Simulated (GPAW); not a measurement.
## Geometry or basis: what sets the conductance of a Na chain with a C atom bridging one bond

How well does a Na chain with a C atom bridging one bond conduct once its atoms have relaxed, and how much do cheaper levels lose?

Calculated with GPAW 26.7.0; GPAW LCAO, PAW setups; relaxation of the junction within the symmetry of its start, lead ends held, in the first sound run; inputs show where later runs differ.

### Step 1. Starting point

The cell holds 15 atoms: 14 Na and 1 C. Its edges and angles: a = 9.000 Å, b = 9.000 Å, c = 46.400 Å, α = 90.0°, β = 90.0°, γ = 90.0°. Regions: left lead, 7 atoms (7 Na); channel, 1 atom (1 C); right lead, 7 atoms (7 Na). Vacuum lies along a and b. The structure is stacked along c, and the current runs across the ab planes.

### Step 2. Relaxation

Transmission follows bond lengths closely, so the atoms between the held lead ends are relaxed first, within whatever symmetry the start has.

File run.py:

```python
import json
from ase import Atoms
from ase.constraints import FixAtoms
from ase.optimize import BFGS
from gpaw import GPAW, FermiDirac

device = Atoms(
    ['Na', 'Na', 'Na', 'Na', 'Na', 'Na', 'Na', 'C', 'Na', 'Na', 'Na', 'Na', 'Na', 'Na', 'Na'],
    positions=[
        [4.50000, 4.50000, 1.65000],
        [4.50000, 4.50000, 4.95000],
        [4.50000, 4.50000, 8.25000],
        [4.50000, 4.50000, 11.55000],
        [4.50000, 4.50000, 14.85000],
        [4.50000, 4.50000, 18.15000],
        [4.50000, 4.50000, 21.45000],
        [5.73899, 4.50000, 23.20000],
        [4.50000, 4.50000, 24.95000],
        [4.50000, 4.50000, 28.25000],
        [4.50000, 4.50000, 31.55000],
        [4.50000, 4.50000, 34.85000],
        [4.50000, 4.50000, 38.15000],
        [4.50000, 4.50000, 41.45000],
        [4.50000, 4.50000, 44.75000]],
    cell=[[9.0, 0.0, 0.0], [0.0, 9.0, 0.0], [0.0, 0.0, 46.4]],
    pbc=True)

device.set_constraint(FixAtoms([0, 1, 2, 3, 4, 5, 9, 10, 11, 12, 13, 14]))
device.calc = GPAW(mode='lcao', basis='dzp', xc='PBE', h=0.18,
                   kpts={'size': (1, 1, 2), 'gamma': True},
                   symmetry={'tolerance': 1e-3, 'extra_ids': [1, 1, 1, 1, 1, 1, 0, 0, 0, 1, 1, 1, 1, 1, 1]},
                   occupations=FermiDirac(0.1), maxiter=250,
                   mixer=dict(beta=0.1, nmaxold=8, weight=100.0),
                   convergence=dict(density=0.0001), txt='relax.txt')
path = []
opt = BFGS(device, maxstep=0.15)
opt.attach(lambda: path.append((device.get_potential_energy(), device.positions.tolist(), device.get_forces().tolist())))
relaxed = bool(opt.run(fmax=0.05, steps=50))
json.dump(dict(relaxed=relaxed, path=path, positions=device.positions.tolist(), moments=device.get_magnetic_moments().tolist(),
               forces=device.get_forces(apply_constraint=False).tolist()), open('result.json', 'w'))
```

Command:

```sh
$ OMP_NUM_THREADS=1 OPENBLAS_NUM_THREADS=1 python run.py
```

Output:

```text
Step          Energy          fmax
BFGS:    0      -12.269292        1.372202
BFGS:    1      -12.337839        1.108043
BFGS:    2      -12.501782        0.259275
BFGS:    3      -12.513777        0.084824
BFGS:    4      -12.514867        0.029593
```

It took 7.6 min on 1 thread of Arm Neoverse V2, shared host; peak memory 2.2 GiB.

Relaxation path:

```tsv
step	energy less that of the first step (eV)	largest force (eV/Å)
1	0.0000	1.3722
2	-0.0702	1.1080
3	-0.2410	0.2593
4	-0.2547	0.0848
5	-0.2565	0.0296
```

The atoms that moved most (Å):

```tsv
atom	dx	dy	dz	length
C8	0.143	0.000	0.000	0.143
Na9	-0.074	0.000	0.115	0.137
Na7	-0.074	0.000	-0.115	0.137
```

The relaxation lowered the energy of the cell by 0.257 eV (energies extrapolated to zero smearing; the optimiser's log prints free energies). The largest force left on a free atom is 0.030 eV/Å.

### Step 3. GPAW, dzp

The script solves lead and junction separately, takes H and S in the orbital basis, and joins semi-infinite leads through their self-energies; the dzp basis is the working standard.

This step: GPAW LCAO, PAW setups; Landauer transmission from Green's functions with principal layers (ASE), zero bias (GPAW 26.7.0).

File run.py:

```python
import json
import numpy as np
from ase import Atoms
from ase.transport.calculators import TransportCalculator
from gpaw import GPAW, FermiDirac
from gpaw.lcao.tools import get_lcao_hamiltonian
from scipy.linalg import eigh

# The junction with lead layers at both ends, along the third cell vector
device = Atoms(
    ['Na', 'Na', 'Na', 'Na', 'Na', 'Na', 'Na', 'C', 'Na', 'Na', 'Na', 'Na', 'Na', 'Na', 'Na'],
    positions=[
        [4.50000, 4.50000, 1.65000],
        [4.50000, 4.50000, 4.95000],
        [4.50000, 4.50000, 8.25000],
        [4.50000, 4.50000, 11.55000],
        [4.50000, 4.50000, 14.85000],
        [4.50000, 4.50000, 18.15000],
        [4.42581, 4.50000, 21.33503],
        [5.88176, 4.50000, 23.20000],
        [4.42581, 4.50000, 25.06497],
        [4.50000, 4.50000, 28.25000],
        [4.50000, 4.50000, 31.55000],
        [4.50000, 4.50000, 34.85000],
        [4.50000, 4.50000, 38.15000],
        [4.50000, 4.50000, 41.45000],
        [4.50000, 4.50000, 44.75000]],
    cell=[[9.0, 0.0, 0.0], [0.0, 9.0, 0.0], [0.0, 0.0, 46.4]],
    pbc=True)

# One principal layer of the lead: the first 4 atoms of the device
lead = Atoms(
    ['Na', 'Na', 'Na', 'Na'],
    positions=[
        [4.50000, 4.50000, 1.65000],
        [4.50000, 4.50000, 4.95000],
        [4.50000, 4.50000, 8.25000],
        [4.50000, 4.50000, 11.55000]],
    cell=[[9.0, 0.0, 0.0], [0.0, 9.0, 0.0], [0.0, 0.0, 13.2]],
    pbc=True)

settings = dict(mode='lcao', basis='dzp', xc='PBE', h=0.2,
                occupations=FermiDirac(0.1), maxiter=250,
                mixer=dict(beta=0.1, nmaxold=8, weight=100.0),
                convergence=dict(density=0.0001))
energies = np.arange(-2, 2 + 1e-9, 0.025)
eta = 0.0001
n1, n2 = 1, 1
# k and -k transmit alike, so half of the mesh across the current serves
mesh = [(i, j) for i in range(n1) for j in range(n2) if (i, j) <= (-i % n1, -j % n2)]
weights = np.array([1 if (i, j) == (-i % n1, -j % n2) else 2 for i, j in mesh]) / (n1 * n2)

# [... helper functions left out ...]
fermi_lead = ground_state(lead, (1, 1, 9), 'lead.txt')
fermi_device = ground_state(device, (1, 1, 2), 'device.txt')
# [... loop over the mesh left out, but for ...]
        # Shift the lead onto the potential of the device's first layer
        shift = ((H[:, 0, 0] - H0[:, 0, 0]) / S0[0, 0]).real.mean()
# [...]
kT = 8.617333e-5 * 300
bias = [0.1, 0.2, 0.5, 1.0, 1.5, 2.0]
# [... integrals and printing left out ...]
```

Output:

```text
basis functions: device 251, principal layer 68
Fermi level: lead -2.4844 eV, device -2.5361 eV; lead shifted by 0.0019 eV
largest coupling past the next layer 4.16e-12 eV, largest misfit of the first layer 0.007 eV
  E-E_F (eV)   T (one spin)  channels
    -2.000    3.4590e-10    0.0000
    -1.975    3.4498e-10    0.0000
    -1.950    3.4404e-10    0.0000
    -1.925    3.4308e-10    0.0000
    -1.900    3.4209e-10    0.0000
    -1.875    3.4109e-10    0.0000
    -1.850    3.4005e-10    0.0000
    -1.825    3.3899e-10    0.0000
    -1.800    3.3790e-10    0.0000
    -1.775    3.3678e-10    0.0000
    -1.750    3.3562e-10    0.0000
    -1.725    3.3442e-10    0.0000
    -1.700    3.3319e-10    0.0000
    -1.675    3.3191e-10    0.0000
    -1.650    3.3058e-10    0.0000
    -1.625    3.2919e-10    0.0000
[...]
1.825    3.0488e-01    3.0000
     1.850    3.0031e-01    3.0000
     1.875    2.9489e-01    3.0000
     1.900    2.8851e-01    3.0000
     1.925    2.8098e-01    3.0000
     1.950    2.7202e-01    3.0000
     1.975    2.6127e-01    3.0000
     2.000    2.4829e-01    3.0000
conductance at 300 K: 0.057039 G0 a cell; thermopower -80.21 uV/K
current from the zero-bias T(E) at 0.1 V: 0.48731 uA
current from the zero-bias T(E) at 0.2 V: 1.2801 uA
current from the zero-bias T(E) at 0.5 V: 8.1412 uA
current from the zero-bias T(E) at 1.0 V: 26.233 uA
current from the zero-bias T(E) at 1.5 V: 38.872 uA
current from the zero-bias T(E) at 2.0 V: 45.524 uA
```

Elapsed: 100 s, on 1 thread; peak memory 1.6 GiB.

Numbers from this step:

- conductance: 0.05704 G₀
- largest coupling past the next principal layer: 4.16e-12 eV
- largest misfit of the first principal layer: 0.007275 eV
- shift that aligns the lead: 0.001852 eV
- basis functions of the junction: 251
- basis functions of a principal layer: 68
- transmission at the Fermi level (one spin): 0.04651
- open channels of the lead at the Fermi level (one spin): 1

One spin. The transmission, zone mean by energy, zero at the Fermi level:

```tsv
energy (eV)	transmission, zone mean
-2.000	3.5e-10
-1.900	3.4e-10
-1.800	3.4e-10
-1.700	3.3e-10
-1.600	3.3e-10
-1.500	3.2e-10
-1.400	3.1e-10
-1.300	3.0e-10
-1.200	2.8e-10
-1.100	2.5e-10
-1.000	1.6e-10
-0.900	2.0e-9
-0.825	0.757
-0.800	0.312
-0.700	0.297
-0.600	0.472
-0.500	0.646
-0.400	0.762
-0.350	0.781
-0.300	0.764
-0.200	0.547
-0.100	0.0731
0.000	0.0465
0.100	0.158
0.200	0.200
0.300	0.209
0.400	0.210
0.500	0.211
0.600	0.214
0.700	0.219
0.800	0.226
0.900	0.234
1.000	0.245
1.100	0.258
1.200	0.274
1.300	0.291
1.400	0.308
1.500	0.323
1.600	0.333
1.650	0.335
1.700	0.333
1.800	0.309
1.900	0.289
2.000	0.248
```

Crossings of the lead's bands, unfolded to its shortest repeat. The open channels, zone mean by energy, zero at the Fermi level:

```tsv
energy (eV)	open channels, zone mean
-0.900	0
-0.800	1
-0.700	1
-0.600	1
-0.500	1
-0.400	1
-0.300	1
-0.200	1
-0.100	1
0.000	1
0.100	1
0.200	1
0.300	1
0.400	1
0.500	1
0.600	1
0.700	1
0.800	1
0.900	1
1.000	1
1.100	1
1.200	1
1.300	1
1.400	1
1.500	1
1.600	1
1.700	1
1.800	3
1.900	3
2.000	3
```

Not self-consistent under bias; the bias window is split evenly. Table of current through one cell, from the zero-bias transmission by bias:

```tsv
bias (V)	current through one cell, from the zero-bias transmission (μA)
0.100	0.487
0.200	1.28
0.500	8.14
1.000	26.2
1.500	38.9
2.000	45.5
```

The transmission of the three most open eigenchannels by energy, zero at the Fermi level:

```tsv
energy (eV)	channel 1	channel 2	channel 3
-0.900	1.9e-9	9.6e-11	0
-0.800	0.312	4.8e-9	9.8e-11
-0.700	0.297	1.4e-10	0
-0.600	0.472	1.6e-10	5.3e-11
-0.500	0.646	1.7e-10	7.7e-11
-0.400	0.762	1.8e-10	8.5e-11
-0.300	0.764	1.7e-10	8.8e-11
-0.200	0.547	1.6e-10	8.8e-11
-0.100	0.0731	1.2e-10	8.5e-11
0.000	0.0465	2.5e-10	8.8e-11
0.100	0.158	2.0e-10	8.6e-11
0.200	0.200	1.9e-10	8.4e-11
0.300	0.209	1.8e-10	8.1e-11
0.400	0.210	1.7e-10	7.9e-11
0.500	0.211	1.7e-10	7.5e-11
0.600	0.214	1.7e-10	7.2e-11
0.700	0.219	1.6e-10	6.8e-11
0.800	0.226	1.6e-10	6.4e-11
0.900	0.234	1.5e-10	6.0e-11
1.000	0.245	1.5e-10	5.6e-11
1.100	0.258	1.5e-10	5.1e-11
1.200	0.274	1.5e-10	4.6e-11
1.300	0.291	1.4e-10	4.1e-11
1.400	0.308	1.4e-10	3.6e-11
1.500	0.323	1.4e-10	3.1e-11
1.600	0.333	1.4e-10	2.6e-11
1.700	0.333	1.3e-10	2.2e-11
1.800	0.308	6.2e-4	1.4e-4
1.900	0.283	0.00451	7.9e-4
2.000	0.235	0.0117	0.00154
```

One computed point stands apart from its neighbours (T = 2.0e-4 at -0.05 eV, between 0.0146 and 0.0161), which enters the thermal average. Couplings past the next layer reach 4.2e-12 eV, small enough to drop; the matrix elements of the cell's first layer differ from the bulk lead's by up to 0.0073 eV. That layer keeps its own values in the calculation, and only beyond it is the lead taken as perfect. The Fermi levels of lead and junction count from different zeros of potential, one for each periodic cell; with both set to zero, the small remaining shift is what aligns them. By hand: G = 0.05704 × 77.48 μS = 4.42 μS, a resistance of 226 kΩ; at 0.1 V a linear junction would pass 0.442 μA, and the integral over the bias window gives 0.487 μA.

### Step 4. GPAW, szp: basis = "szp(dzp)"

One radial function a shell plus polarisation makes the matrices smaller; the question is what that costs.

run.py: that of step 3 with these lines changed.

```diff
@@ -41,3 +41,3 @@
 
-settings = dict(mode='lcao', basis='dzp', xc='PBE', h=0.2,
+settings = dict(mode='lcao', basis='szp(dzp)', xc='PBE', h=0.2,
                 occupations=FermiDirac(0.1), maxiter=250,
```

Output:

```text
basis functions: device 149, principal layer 40
Fermi level: lead -2.5061 eV, device -2.5552 eV; lead shifted by 0.0005 eV
largest coupling past the next layer 4.06e-12 eV, largest misfit of the first layer 0.009 eV
  E-E_F (eV)   T (one spin)  channels
    -2.000    1.5700e-09    0.0000
    -1.975    1.5672e-09    0.0000
    -1.950    1.5644e-09    0.0000
    -1.925    1.5616e-09    0.0000
    -1.900    1.5588e-09    0.0000
    -1.875    1.5560e-09    0.0000
    -1.850    1.5532e-09    0.0000
    -1.825    1.5504e-09    0.0000
    -1.800    1.5476e-09    0.0000
    -1.775    1.5448e-09    0.0000
    -1.750    1.5421e-09    0.0000
    -1.725    1.5393e-09    0.0000
    -1.700    1.5366e-09    0.0000
    -1.675    1.5339e-09    0.0000
    -1.650    1.5312e-09    0.0000
    -1.625    1.5286e-09    0.0000
[...]
1.825    2.1053e-01    3.0000
     1.850    2.0894e-01    3.0000
     1.875    2.0720e-01    3.0000
     1.900    2.0517e-01    3.0000
     1.925    2.0268e-01    3.0000
     1.950    1.9953e-01    3.0000
     1.975    1.9552e-01    3.0000
     2.000    1.9041e-01    3.0000
conductance at 300 K: 0.02807 G0 a cell; thermopower -9.801 uV/K
current from the zero-bias T(E) at 0.1 V: 0.27603 uA
current from the zero-bias T(E) at 0.2 V: 0.91339 uA
current from the zero-bias T(E) at 0.5 V: 7.4667 uA
current from the zero-bias T(E) at 1.0 V: 26.279 uA
current from the zero-bias T(E) at 1.5 V: 39.784 uA
current from the zero-bias T(E) at 2.0 V: 44.235 uA
```

Run time: 70 s. Hardware: 1 thread; peak memory 1.6 GiB.

This step gave:

```yaml
conductance: 0.02807 G₀
largest_coupling_past_the_next_principal_layer: 4.06e-12 eV
largest_misfit_of_the_first_principal_layer: 0.008881 eV
shift_that_aligns_the_lead: 4.92e-4 eV
basis_functions_of_the_junction: 149
basis_functions_of_a_principal_layer: 40
transmission_at_the_fermi_level_one_spin: 0.01058
```

One spin. Transmission, zone mean against energy, zero at the Fermi level:

energy (eV), transmission, zone mean and a bar:
```
   -2.000      0.000 
   -1.900      0.000 
   -1.800      0.000 
   -1.700      0.000 
   -1.600      0.000 
   -1.500      0.000 
   -1.400      0.000 
   -1.300      0.000 
   -1.200      0.000 
   -1.100      0.000 
   -1.000      0.000 
   -0.900      0.000 
   -0.800      0.077 ###
   -0.700      0.332 ############
   -0.600      0.623 ######################
   -0.500      0.797 ############################
   -0.400      0.862 ##############################
   -0.375      0.863 ##############################
   -0.300      0.822 #############################
   -0.200      0.581 ####################
   -0.100      0.117 ####
    0.000      0.011 
    0.100      0.090 ###
    0.200      0.134 #####
    0.300      0.151 #####
    0.400      0.158 #####
    0.500      0.164 ######
    0.600      0.169 ######
    0.700      0.176 ######
    0.800      0.182 ######
    0.900      0.189 #######
    1.000      0.197 #######
    1.100      0.205 #######
    1.200      0.215 #######
    1.300      0.224 ########
    1.400      0.232 ########
    1.500      0.237 ########
    1.575      0.239 ########
    1.600      0.239 ########
    1.700      0.233 ########
    1.800      0.212 #######
    1.900      0.205 #######
    2.000      0.190 #######
```

Crossings of the lead's bands, unfolded to its shortest repeat. Open channels, zone mean against energy, zero at the Fermi level:

energy (eV), open channels, zone mean and a bar:
```
   -0.900       0.00 
   -0.800       1.00 ##########
   -0.700       1.00 ##########
   -0.600       1.00 ##########
   -0.500       1.00 ##########
   -0.400       1.00 ##########
   -0.300       1.00 ##########
   -0.200       1.00 ##########
   -0.100       1.00 ##########
    0.000       1.00 ##########
    0.100       1.00 ##########
    0.200       1.00 ##########
    0.300       1.00 ##########
    0.400       1.00 ##########
    0.500       1.00 ##########
    0.600       1.00 ##########
    0.700       1.00 ##########
    0.800       1.00 ##########
    0.900       1.00 ##########
    1.000       1.00 ##########
    1.100       1.00 ##########
    1.200       1.00 ##########
    1.300       1.00 ##########
    1.400       1.00 ##########
    1.500       1.00 ##########
    1.600       1.00 ##########
    1.700       1.00 ##########
    1.800       3.00 ##############################
    1.900       3.00 ##############################
    2.000       3.00 ##############################
```

Not self-consistent under bias; the bias window is split evenly. The current through one cell, from the zero-bias transmission by bias:

```tsv
bias (V)	current through one cell, from the zero-bias transmission (μA)
0.100	0.276
0.200	0.913
0.500	7.47
1.000	26.3
1.500	39.8
2.000	44.2
```

The transmission of the three most open eigenchannels by energy, zero at the Fermi level:

```tsv
energy (eV)	channel 1	channel 2	channel 3
-1.000	1.6e-9	0	0
-0.800	0.0766	3.8e-10	0
-0.600	0.623	1.1e-9	0
-0.400	0.862	1.1e-9	0
-0.200	0.581	1.0e-9	0
0.000	0.0106	2.0e-9	0
0.200	0.134	1.2e-9	0
0.400	0.158	1.1e-9	0
0.600	0.169	1.0e-9	0
0.800	0.182	9.8e-10	0
1.000	0.197	9.2e-10	0
1.200	0.215	8.6e-10	0
1.400	0.232	7.9e-10	0
1.600	0.239	7.1e-10	0
1.800	0.211	5.9e-4	2.3e-4
2.000	0.174	0.0131	0.00299
```

The conductance, 0.0281 G₀, lies 51 % below that of the dzp run. One computed point stands apart from its neighbours (T = 2.5e-4 at -0.025 eV, between 0.00799 and 0.0106), which enters the thermal average.

### Step 5. Minimal basis

The minimal basis is the cheapest rung: no second zeta and no polarisation.

run.py: that of step 4 with these lines changed.

```diff
@@ -41,3 +41,3 @@
 
-settings = dict(mode='lcao', basis='szp(dzp)', xc='PBE', h=0.2,
+settings = dict(mode='lcao', basis='sz(dzp)', xc='PBE', h=0.2,
                 occupations=FermiDirac(0.1), maxiter=250,
```

Output:

```text
basis functions: device 102, principal layer 28
Fermi level: lead -2.4845 eV, device -2.5393 eV; lead shifted by 0.0008 eV
largest coupling past the next layer 4.26e-12 eV, largest misfit of the first layer 0.006 eV
  E-E_F (eV)   T (one spin)  channels
    -2.000    4.4342e-13    0.0000
    -1.975    4.4123e-13    0.0000
    -1.950    4.3906e-13    0.0000
[...]
1.975    1.8514e-01    3.0000
     2.000    1.8200e-01    3.0000
conductance at 300 K: 0.023954 G0 a cell; thermopower 186.2 uV/K
current from the zero-bias T(E) at 0.1 V: 0.25289 uA
current from the zero-bias T(E) at 0.2 V: 0.89656 uA
current from the zero-bias T(E) at 0.5 V: 7.141 uA
current from the zero-bias T(E) at 1.0 V: 24.875 uA
current from the zero-bias T(E) at 1.5 V: 38.417 uA
current from the zero-bias T(E) at 2.0 V: 42.759 uA
```

Elapsed: 55 s, on 1 thread; peak memory 1.5 GiB.

This step gave:

```yaml
conductance: 0.02395 G₀
largest_coupling_past_the_next_principal_layer: 4.26e-12 eV
largest_misfit_of_the_first_principal_layer: 0.005834 eV
shift_that_aligns_the_lead: 7.71e-4 eV
basis_functions_of_the_junction: 102
basis_functions_of_a_principal_layer: 28
transmission_at_the_fermi_level_one_spin: 9.51e-4
```

The conductance, 0.0240 G₀, lies 58 % below that of the dzp run.

### Step 6. RPBE in the dzp basis: xc = "RPBE"

Back in the dzp basis, the functional changes from PBE to RPBE, to set the spread between functionals beside that between bases.

run.py: that of step 5 with these lines changed.

```diff
@@ -41,3 +41,3 @@
 
-settings = dict(mode='lcao', basis='sz(dzp)', xc='PBE', h=0.2,
+settings = dict(mode='lcao', basis='dzp', xc='RPBE', h=0.2,
                 occupations=FermiDirac(0.1), maxiter=250,
```

Output:

```text
basis functions: device 251, principal layer 68
Fermi level: lead -2.4036 eV, device -2.4533 eV; lead shifted by 0.0004 eV
largest coupling past the next layer 2.11e-11 eV, largest misfit of the first layer 0.007 eV
  E-E_F (eV)   T (one spin)  [channel counts left out]
    -2.000    3.3858e-10
    -1.975    3.3757e-10
    -1.950    3.3653e-10
[...]
1.975    2.6298e-01
     2.000    2.4673e-01
conductance at 300 K: 0.063117 G0 a cell; thermopower -79.22 uV/K
current from the zero-bias T(E) at 0.1 V: 0.53462 uA
current from the zero-bias T(E) at 0.2 V: 1.3806 uA
current from the zero-bias T(E) at 0.5 V: 8.463 uA
current from the zero-bias T(E) at 1.0 V: 26.311 uA
current from the zero-bias T(E) at 1.5 V: 38.556 uA
current from the zero-bias T(E) at 2.0 V: 45.716 uA
```

The job ended after 99 s (1 thread; peak memory 1.6 GiB).

This step gave:

```yaml
conductance: 0.06312 G₀
largest_coupling_past_the_next_principal_layer: 2.11e-11 eV
largest_misfit_of_the_first_principal_layer: 0.007115 eV
shift_that_aligns_the_lead: 4.14e-4 eV
basis_functions_of_the_junction: 251
basis_functions_of_a_principal_layer: 68
transmission_at_the_fermi_level_one_spin: 0.05313
```

The conductance, 0.0631 G₀, lies 11 % above that of the dzp run. One computed point stands apart from its neighbours (T = 5.3e-4 at -0.05 eV, between 0.0141 and 0.0195), which enters the thermal average.

(Continued in part 2 of 2.)

[Logs are printed without paths, hosts, clocks, repeated set-up lines and the standing remarks that a program may print on its own settings, such as how far it seeks lower states.]

[Hosts, paths, dates, database ids (printed as entryN), source tags and the programs' standing remarks are cut or masked in the printed files.]
